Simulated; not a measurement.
# One crystal, many levels of theory: GeH (chair-type functionalised monolayer)

Wanted: a ladder of band gaps for GeH (chair-type functionalised monolayer), cheapest first.

Main program and level: unnamed code; density functionals, hybrids and G0W0, plane waves, PAW.

## Step 1: Set-up

The cell holds 4 atoms: 2 Ge and 2 H. Its edges and angles: a = 3.966 Å, b = 3.966 Å, c = 30.800 Å, α = 90.0°, β = 90.0°, γ = 120.0°. It derives from Ge1H1. Vacuum lies along c.

Structure file:

```cif
data_structure
_symmetry_space_group_name_H-M 'P 1'
_symmetry_Int_Tables_number 1
_cell_length_a 3.9656
_cell_length_b 3.9656
_cell_length_c 30.8000
_cell_angle_alpha 90.000
_cell_angle_beta 90.000
_cell_angle_gamma 120.000
_cell_volume 419.47
loop_
_atom_site_label
_atom_site_type_symbol
_atom_site_fract_x
_atom_site_fract_y
_atom_site_fract_z
_atom_site_occupancy
Ge1 Ge 0.33333 0.66667 0.51186 1
Ge2 Ge 0.66667 0.33333 0.48814 1
H3 H 0.33333 0.66667 0.56188 1
H4 H 0.66667 0.33333 0.43812 1
```

The structure was relaxed with LDA. The runs that relaxed it are not among those shown. The Coulomb interaction is cut off across the vacuum.

## Step 2: LDA on the 6×6×1 mesh

The cheap functional maps the bands first; the places of the edges decide which points the dearer methods must see.

This step: DFT, LDA, plane waves, PAW; PAW set soft_1.

File input.yaml:

```yaml
crystal:
  lattice:
    - [3.9656224036, 0.0, 0.0]
    - [-1.9828112018, 3.4343297434, 0.0]
    - [0.0, 0.0, 30.8]
  atoms:
    - { symbol: Ge, position: [0.3333333333, 0.6666666667, 0.5118603261] }
    - { symbol: Ge, position: [0.6666666667, 0.3333333333, 0.4881396739] }
    - { symbol: H, position: [0.3333333333, 0.6666666667, 0.5618823602] }
    - { symbol: H, position: [0.6666666667, 0.3333333333, 0.4381176398] }
  periodic: [true, true, false]
kpoints:
  mp_grid: { grid: [6, 6, 1] }
  band_path:
    path:
      - [0, 0, 0]
      - [0.5, 0, 0]
      - [0.3333333333333, 0.3333333333333, 0]
      - [0, 0, 0]
    npoints: 10
hamiltonian:
  xc: lda
  pseudopotentials: { kind: paw, paw: { folder: soft_1 }, xc_functional: pbe }
scf:
  occupations: { method: fermi_dirac, width: 0.02 }
  n_extra_bands: 5
output:
  eigenvalues: true
  forces: true
  stress: true
  write_density: true
  write_potential: true
  elf: true
  volumetric_format: npy
```

Started as:

```console
$ dft run input.yaml --threads 2 --pin off --max-ram 73728MiB --backend cuda --events-out ev --progress --plain --runs-dir out --devices 1 --max-vram 13GiB
```

Numbers of over 12 decimals in the logs are rounded to 6 here.

The log of the run:

```text
scf.n_extra_bands = 5 over 15 filled bands (N_el = 30.0): the run solves 20 bands
GPUs: using 1 of 1 available (devices: 1).
Engine: dft, x86_64-unknown-linux-gnu
Pseudopotentials: kind: paw
Pseudopotential: Ge, paw, valence charge 14, recommended cutoff 420 eV (normal), soft_1/Ge.paw
Pseudopotential: H, paw, valence charge 1, recommended cutoff 420 eV (normal), soft_1/H.paw
Functional definition: SPW92
  exchange = slater_x
  correlation = pw_c
device memory: the entry about to start is reckoned to put 2.6 GiB on a device that reports 47.6 GiB free (of which the cap on the GPU budget leaves the run 13.0 GiB)
GPU FFT provider: cuFFT
GPU libraries: cuBLAS 13.8.2, cuFFT 12.4.0, cuSOLVER 12.3.4
Crystal: 4 atoms, lattice volume = 419.473 Å³
Basis set: ecut = 420 eV, 8275 PW (Γ)
Bands: 20, of which v1, the nominal top of the filled ones, is band 15 counted from 1 (14 counted from 0)
Symmetry: 12 space group operations
Space group: P-3m1 (ITA 164), of the structure as read, at distance tolerance 7.5e-5 Å
k-points: 7 of 36
Non-local potential: Ge, projectors of the file, l = 0: 2, l = 1: 2, l = 2: 3, l = 3: 1
Non-local potential: H, projectors of the file, l = 0: 2, l = 1: 1
PAW form: soft (Blöchl's): semilocal exchange-correlation on the pseudo side does not see the compensation charge
PAW frozen core: Ge, regenerated for the run's functional, and the local potential with it (the file was generated under x = pbe(κ = 0.804, μ = 0.219515), c = pbe(β = 0.066725))
PAW one-centre angular grid: Ge, 590 points (default); XC on 64 Gauss nodes
PAW one-centre angular grid: H, 110 points (default); XC on 64 Gauss nodes
Initial density: superposition of atomic densities (neutral atoms: chi_scale 0, normalization atom)
Initial wavefunctions: pseudopotential atomic-orbital guess
GPU buffer pool allocated for 157464 grid points (all kernels)
GPU transforms: local potential and band sums: pruned to the plane-wave sphere, on 25×27×216
Functional: x = slater, c = lda
SCF iter   1: F=—  HF=-8462.674740 eV  |F-HF|=—  |Δ(HF+E_count)|=         —  Δρ=2.09e-2  dr2=1.72e0  ethr=3.10e-3  ⟨swp⟩=10.3  Hψ=946  notcnv=0
preconditioner: auto → none  [insulator: Δε(μ)=1.405 eV  Ē_g=10.241 eV  σ=0.020 eV  W_gap=1.00  n_scr=16 (ndim 8)  ℏωp=5.7 eV  f_vac=0.792  D(μ)=0.00/eV (n_scr^D=0)  ε∞_Penn≈1.3]
SCF iter   2: F=—  HF=-8462.114652 eV  |F-HF|=—  |Δ(HF+E_count)|=   5.60e-1  Δρ=8.06e-3  dr2=2.15e-1  ethr=3.10e-3  ⟨swp⟩=3.3  Hψ=277  notcnv=0  defer=7
SCF iter   3: F=—  HF=-8462.047199 eV  |F-HF|=—  |Δ(HF+E_count)|=   6.75e-2  Δρ=1.36e-3  dr2=3.58e-3  ethr=7.16e-4  ⟨swp⟩=4.0  Hψ=297  notcnv=0  defer=7
SCF iter   4: F=—  HF=-8462.045879 eV  |F-HF|=—  |Δ(HF+E_count)|=   1.32e-3  Δρ=4.36e-4  dr2=3.94e-4  ethr=1.19e-5  ⟨swp⟩=3.6  Hψ=299  notcnv=0  defer=7
SCF iter   5: F=—  HF=-8462.045795 eV  |F-HF|=—  |Δ(HF+E_count)|=   8.44e-5  Δρ=1.33e-4  dr2=3.49e-5  ethr=1.31e-6  ⟨swp⟩=3.0  Hψ=261  notcnv=0  defer=7
SCF iter   6: F=—  HF=-8462.045871 eV  |F-HF|=—  |Δ(HF+E_count)|=   7.67e-5  Δρ=2.64e-5  dr2=4.52e-6  ethr=1.16e-7  ⟨swp⟩=2.7  Hψ=254  notcnv=0  defer=6
SCF iter   7: F=—  HF=-8462.045873 eV  |F-HF|=—  |Δ(HF+E_count)|=   1.67e-6  Δρ=4.09e-6  dr2=7.48e-8  ethr=3.33e-10  ⟨swp⟩=22.0  Hψ=1747  notcnv=0
SCF iter   8: F=-8462.045873 eV  HF=-8462.045873 eV  |F-HF|=3.76e-9  |Δ(HF+E_count)|=   4.50e-8  Δρ=9.25e-7  dr2=1.97e-9  ethr=2.49e-10  ⟨swp⟩=10.1  Hψ=993  notcnv=0
SCF 1 converged in 8 iterations: F = -8462.045873 eV  dr2 = 1.97e-9
  Residual-converged pass: ⟨swp⟩=1.0  Hψ=168  notcnv=0  max |occ|·‖R‖ = 6.9e-9 eV (tolerance 1.0e-8 eV)  dr2=1.97e-9  dr2_onsite=2.52e-10  max |Δocc| = 1.5e-23
[...]
device memory: the entry about to start is reckoned to put 2.4 GiB on a device that reports 42.3 GiB free (of which the cap on the GPU budget leaves the run 13.0 GiB)
NSCF: frozen V_eff on 31 k-points, pencils in batches of 32, up to order 88
WARN: The output density's exchange-correlation potential varies sharply where the density is thin. Do not read a vacuum level from v_tot or v_xc, or from such a field of the output density. On a cell that repeats whose density bears no net charge and no dipole along the vacuum's axis use v_es (v_loc + v_h of the components); under efield.dipole_correction with no amplitude use v_es + v_field, which holds any externa [...]
SCF converged after 8 iterations
Free energy (F): -8462.045873 eV
Harris-Foulkes:  -8462.045873 eV  (|F-HF|=3.76e-9)
Internal energy: -8462.045873 eV  (E = F + TS)
E sigma→0 (E₀):  -8462.045873 eV
Fermi energy:    -4.337964 eV
--- Per-component energies (eV) ---
  E_band       = -679.963266
  E_kinetic    = 212.011483
  E_local      = -45481.168937  (includes V_loc(G=0)·N_el)
  E_nonlocal   = 445.410004
  E_hartree    = 22446.313752
  E_xc         = -158.965393
  E_vxc        = -152.414075  (∫ρ·V_xc dr)
  E_paw        = -3872.580244  (= ΣΔE_a)
  E_vpaw       = -596.428988  (= ΣTr[D̂ρ^β])
  E_aug_tail   = -0.001793  (compensation charges beyond the density's cutoff)
  E_ewald      = 17943.118601
  E_core_change = 3.816653  (= ΣΔE_core)
  E_smearing   = -0.000000  (= −TS)
  E_closure    = -0.000000  (closes the sum)
  Σ components = -8462.045873   (vs F -8462.045873, Δ=0.00e0)
--- Forces (eV/Å), atoms counted from 1 ---
  atom   1  Ge     0.00000000     0.00000000    -0.00009387
  atom   2  Ge    -0.00000000    -0.00000000     0.00009387
  atom   3  H      0.00000000    -0.00000000    -0.00059550
  atom   4  H     -0.00000000     0.00000000     0.00059550
  max |Σ_I F_I| component: 1.84e-17 eV/Å
--- 2D stress c σ (N/m, compression-positive) ---
        0.011329       0.000000       0.000000
        0.000000       0.011329       0.000000
        0.000000       0.000000       0.000000
  P = ½ c Tr σ = 0.0113 N/m
--- Band table (eV; the first three rows and the last of 7) ---
  k-point 0: bands = [... 11 lower, -11.3064, -7.4315, -4.9676, -4.9676, -3.7222, -1.2117 (-1.2117°), -0.7593, -0.7593, ... 1 higher]
  k-point 1: bands = [... 11 lower, -11.3244, -7.4561, -7.0755, -5.5282, -2.4609, -0.9456 (-0.9456°), -0.7860 (-0.7860°), 0.1194, ... 1 higher]
  k-point 2: bands = [... 11 lower, -11.8933, -8.5835, -7.5758, -6.2954, -2.9227, -0.8568, -0.3583 (-0.3583°), 0.6574, ... 1 higher]
  k-point 6: bands = [... 11 lower, -13.5662, -8.4889, -8.0655, -8.0655, -0.8848, -0.4355, -0.4355, 2.0942, ... 1 higher]
  ° read free of the cell's end (the report's vacuum.weakly_bound_levels)
```

Wall time 6.8 s (1 × NVIDIA H100 80GB HBM3 (shared by 6 runs) with 2 threads of AMD EPYC 7R13 (Zen 3), shared host); peak memory 1 GiB; 6 s of CPU time.

In the SCF lines HF is the Harris–Foulkes energy and dr2 the Hartree energy of the density residual, in eV; the loop may stop once dr2 is under the threshold and the program's other checks hold. Hψ counts applications of the Hamiltonian.

Numbers from this step:

```
filled bands                    : 15
gap                             : 1.245 eV
valence top at                  : Γ
conduction bottom at            : Γ
least direct gap                : 1.245 eV
cell height                     : 30.80 Å
thickness between outer atoms   : 3.812 Å
ionisation potential (top face) : 4.968 eV
electron affinity (top face)    : 3.722 eV
```

The gap is direct, at Γ.

## Step 3: LDA+SOC on the 6×6×1 mesh

The many-body steps leave out spin-orbit coupling, so its effect is taken from a two-component run, with twice the bands.

This step: DFT, LDA with spin-orbit coupling, plane waves, PAW; PAW set soft_1.

input.yaml, the sections that differ from step 2:

```yaml
hamiltonian:
  xc: lda
  pseudopotentials: { kind: paw_fr, paw: { folder: soft_1 }, xc_functional: pbe }
scf:
  occupations: { method: fermi_dirac, width: 0.02 }
  n_extra_bands: 10
magnetization:
  noncollinear: true
  spin_orbit: true
output:
  eigenvalues: true
  forces: true
  stress: true
# crystal, kpoints: as in step 2
```

The log of the run:

```text
[...]
GPUs: using 1 of 1 available (devices: 1).
[...]
non-collinear run that drives no moment, with spin-orbit: no starting moment large enough to seed its density (crystal.atoms[].spin), no starting occupations that ask for one, no magnetisation constraint and no magnetic field, so the semilocal B_xc is pinned to zero
[...]
GPU FFT provider: cuFFT
GPU libraries: cuBLAS 13.8.2, cuFFT 12.4.0, cuSOLVER 12.3.4
Crystal: 4 atoms, lattice volume = 419.473 Å³
Basis set: ecut = 420 eV, 8275 PW (Γ)
Bands: 40, of which v1, the nominal top of the filled ones, is band 30 counted from 1 (29 counted from 0)
Symmetry: 12 space group operations + 12 with time reversal
[...]
k-points: 7 of 36
Projection manifold: j_resolved (fully-relativistic pseudo-atomic orbitals)
[...]
atom   2  Ge     0.00000000    -0.00000000    -0.00025777
  atom   3  H      0.00000000    -0.00000000    -0.00243710
  atom   4  H     -0.00000000     0.00000000     0.00243710
  max |Σ_I F_I| component: 1.81e-19 eV/Å
--- 2D stress c σ (N/m, compression-positive) ---
        0.003876       0.000000       0.000000
        0.000000       0.003876       0.000000
        0.000000       0.000000       0.000000
  P = ½ c Tr σ = 0.0039 N/m
--- Band table (eV; the first three rows and the last of 7) ---
  k-point 0: bands = [... 26 lower, -5.0692, -5.0692, -4.8664, -4.8664, -3.7212, -3.7212, -1.2170 (-1.2170°), -1.2170 (-1.2170°), ... 6 higher]
  k-point 1: bands = [... 26 lower, -7.0746, -7.0746, -5.5270, -5.5270, -2.4616, -2.4616, -0.9465 (-0.9465°), -0.9465 (-0.9465°), ... 6 higher]
  k-point 2: bands = [... 26 lower, -7.5789, -7.5789, -6.2941, -6.2941, -2.9221, -2.9221, -0.8563, -0.8563, ... 6 higher]
  k-point 6: bands = [... 26 lower, -8.0783, -8.0783, -8.0481, -8.0481, -0.8845, -0.8845, -0.4449, -0.4449, ... 6 higher]
  ° read free of the cell's end (the report's vacuum.weakly_bound_levels)
[key lines of the parts left out:]
SCF converged after 7 iterations
Magnetization: |M| = 0.0000 μB,  M = (+0.0000, +0.0000, +0.0000) μB
Free energy (F): -8462.228095 eV
Fermi energy:    -4.293803 eV
```

It took 7.5 s on 1 × NVIDIA H100 80GB HBM3 (shared by 6 runs) with 2 threads; peak memory 1.3 GiB.

Numbers from this step:

| Property | Result |
| --- | --- |
| filled bands | 30 |
| gap | 1.145 eV |
| valence top at | Γ |
| conduction bottom at | Γ |
| least direct gap | 1.145 eV |
| cell height | 30.80 Å |
| thickness between outer atoms | 3.812 Å |
| ionisation potential (top face) | 4.866 eV |
| electron affinity (top face) | 3.721 eV |

The gap stands −0.10 eV against LDA.

## Step 4: r2SCAN on the 6×6×1 mesh

The meta-GGA depends on the orbitals through the kinetic-energy density, which usually opens the gap somewhat.

This step: DFT, r2SCAN, plane waves, PAW; PAW set soft_1.

File input.yaml:

```yaml
crystal:
  lattice:
    - [3.9656224036, 0.0, 0.0]
    - [-1.9828112018, 3.4343297434, 0.0]
    - [0.0, 0.0, 30.8]
  atoms:
    - { symbol: Ge, position: [0.3333333333, 0.6666666667, 0.5118603261] }
    - { symbol: Ge, position: [0.6666666667, 0.3333333333, 0.4881396739] }
    - { symbol: H, position: [0.3333333333, 0.6666666667, 0.5618823602] }
    - { symbol: H, position: [0.6666666667, 0.3333333333, 0.4381176398] }
  periodic: [true, true, false]
kpoints:
  mp_grid: { grid: [6, 6, 1] }
  band_path:
    path: [[0.0, 0.0, 0.0], [0.5, 0.0, 0.0], [0.3333333333, 0.3333333333, 0.0]]
    npoints: 1
hamiltonian:
  xc: r2scan
  pseudopotentials: { kind: paw, paw: { folder: soft_1 } }
scf:
  occupations: { method: fixed }
  n_extra_bands: 5
output:
  eigenvalues: true
  forces: true
  stress: true
  write_density: true
  write_potential: true
  elf: true
  volumetric_format: npy
```

The log of the run:

```text
[...]
GPUs: using 1 of 1 available (devices: 1).
[...]
GPU FFT provider: cuFFT
GPU libraries: cuBLAS 13.8.2, cuFFT 12.4.0, cuSOLVER 12.3.4
Crystal: 4 atoms, lattice volume = 419.473 Å³
Basis set: ecut = 500 eV, 10691 PW (Γ), exchange–correlation on 120×120×900 points (64 copies of the dense FFT grid, shifted against one another)
[...]
k-point 1: bands = [... 11 lower, -11.6021, -7.7376, -7.1260, -5.5888, -2.0756, -0.4282 (-0.4283°), -0.2178 (-0.2179°), 0.5188, ... 1 higher]
  k-point 2: bands = [... 11 lower, -12.1531, -8.7905, -7.8628, -6.3949, -2.5393, -0.3034 (-0.3034°), 0.0741 (0.0741°), 1.3782, ... 1 higher]
  k-point 6: bands = [... 11 lower, -13.8827, -8.6302, -8.3423, -8.3423, -0.3447, 0.0657, 0.0657, 2.6506, ... 1 higher]
  ° read free of the cell's end (the report's vacuum.weakly_bound_levels)
[key lines of the parts left out:]
SCF converged after 7 iterations
Free energy (F): -8637.279400 eV
Fermi energy:    -5.002388 eV
P = ½ c Tr σ = 0.9463 N/m
```

Wall time 6 s (1 × NVIDIA H100 80GB HBM3 (shared by 6 runs) with 2 threads); peak memory 1.5 GiB.

This step gave:

```
gap                             : 1.729 eV
valence top at                  : Γ
conduction bottom at            : Γ
least direct gap                : 1.729 eV
ionisation potential (top face) : 5.002 eV
electron affinity (top face)    : 3.273 eV
```

The gap stands +0.48 eV against LDA.

## Step 5: HSE06 on the 6×6×1 mesh

HSE06 mixes in a quarter of exact exchange at short range. Exchange couples all pairs of k points, which makes a full band path dear, so levels are read on the mesh and at chosen points.

This step: DFT, HSE06, plane waves, PAW; PAW set soft_1.

input.yaml, as its differences from that of step 4:

```diff
@@ -17,3 +17,3 @@
 hamiltonian:
-  xc: r2scan
+  xc: hse06
   pseudopotentials: { kind: paw, paw: { folder: soft_1 } }
@@ -22,9 +22,4 @@
   n_extra_bands: 5
+  convergence: { dr2_threshold: 1.0e-10 }
 output:
   eigenvalues: true
-  forces: true
-  stress: true
-  write_density: true
-  write_potential: true
-  elf: true
-  volumetric_format: npy
```

The log of the run:

```text
[...]
GPUs: using 1 of 1 available (devices: 1).
[...]
davidson cushion auto → on  (no smearing: the cushion is to keep the highest requested band from converging to the state above it; pin scf.eigensolver.cushion to override)
[...]
GPU FFT provider: cuFFT
GPU libraries: cuBLAS 13.8.2, cuFFT 12.4.0, cuSOLVER 12.3.4
Crystal: 4 atoms, lattice volume = 419.473 Å³
Basis set: ecut = 420 eV, 8275 PW (Γ)
[...]
k-point 0: bands = [... 11 lower, -12.2262, -8.1517, -5.2173, -5.2173, -3.0460, -0.8562, -0.3428, -0.1542, ... 1 higher]
  k-point 1: bands = [... 11 lower, -12.2324, -8.1838, -7.4025, -5.8172, -1.8555, -0.5396, -0.3107, 0.4287, ... 1 higher]
  k-point 2: bands = [... 11 lower, -12.7930, -9.2198, -8.3047, -6.6597, -2.3547, -0.2430, 0.1783, 0.9571, ... 1 higher]
  k-point 6: bands = [... 11 lower, -14.6027, -9.0226, -8.7888, -8.7888, -0.2264, 0.2495, 0.2495, 2.6486, ... 1 higher]
  the weakly bound empty levels are not read free of the cell's end (exact_exchange)
[key lines of the parts left out:]
Free energy (F): -8623.143302 eV
Fermi energy:    -5.217330 eV
```

Elapsed: 21 s, on 1 × NVIDIA H100 80GB HBM3 (shared by 6 runs) with 2 threads; peak memory 1.4 GiB; 23 s of CPU time.

Numbers from this step:

* gap: 2.171 eV
* valence top at: Γ
* conduction bottom at: Γ
* least direct gap: 2.171 eV
* ionisation potential (top face): 5.217 eV
* electron affinity (top face): 3.046 eV

The gap stands +0.93 eV against LDA.

## Step 6: PBE0 on the 6×6×1 mesh

PBE0 differs from HSE06 by long-range exchange, so the pair shows what that tail is worth.

This step: DFT, PBE0, plane waves, PAW; PAW set soft_1.

input.yaml, as its differences from that of step 5:

```diff
@@ -17,3 +17,3 @@
 hamiltonian:
-  xc: hse06
+  xc: pbe0
   pseudopotentials: { kind: paw, paw: { folder: soft_1 } }
@@ -22,3 +22,2 @@
   n_extra_bands: 5
-  convergence: { dr2_threshold: 1.0e-10 }
 output:
```

The log of the run:

```text
[...]
GPUs: using 1 of 1 available (devices: 1).
[...]
GPU FFT provider: cuFFT
GPU libraries: cuBLAS 13.8.2, cuFFT 12.4.0, cuSOLVER 12.3.4
Crystal: 4 atoms, lattice volume = 419.473 Å³
Basis set: ecut = 420 eV, 8275 PW (Γ)
Bands: 20, of which v1, the nominal top of the filled ones, is band 15 counted from 1 (14 counted from 0)
Symmetry: 12 space group operations
[...]
k-points: 7 of 36
[...]
k-point 0: bands = [... 11 lower, -12.6500, -8.5413, -5.5434, -5.5434, -2.7445, -0.5662, -0.1470, 0.2074, ... 1 higher]
  k-point 1: bands = [... 11 lower, -12.6550, -8.5725, -7.7715, -6.1535, -1.5253, -0.2424, -0.0243, 0.5936, ... 1 higher]
  k-point 2: bands = [... 11 lower, -13.2170, -9.6254, -8.6941, -7.0153, -2.0224, 0.1079, 0.5279, 1.2094, ... 1 higher]
  k-point 6: bands = [... 11 lower, -15.0325, -9.4324, -9.1836, -9.1836, 0.1346, 0.6201, 0.6201, 2.9892, ... 1 higher]
  the weakly bound empty levels are not read free of the cell's end (exact_exchange)
[key lines of the parts left out:]
Free energy (F): -8623.156777 eV
Fermi energy:    -5.543434 eV
```

Elapsed: 11 s, on 1 × NVIDIA H100 80GB HBM3 (shared by 6 runs) with 2 threads; peak memory 1.4 GiB.

This step gave:

| Item | Value |
| --- | --- |
| gap | 2.799 eV |
| valence top at | Γ |
| conduction bottom at | Γ |
| least direct gap | 2.799 eV |
| ionisation potential (top face) | 5.543 eV |
| electron affinity (top face) | 2.744 eV |

The gap stands +1.55 eV against LDA.

(Part 1 of 2 ends here.)

[Paths, hosts, dates, memory and timing lines, banners, echoed tables and standing remarks are left out of the program output.]

[Logs are printed without paths, hosts, clocks, repeated set-up lines and the standing remarks that a program may print on its own settings, such as how far it seeks lower states.]

[Runs of the session that timed out or met a known fault of the program may be left out.]

[Cells called generated may have been cut or substituted from an entry of the Crystallography Open Database or the Materials Project.]

[Hosts, paths, dates, database ids (printed as entryN), source tags and the programs' standing remarks are cut or masked in the printed files.]
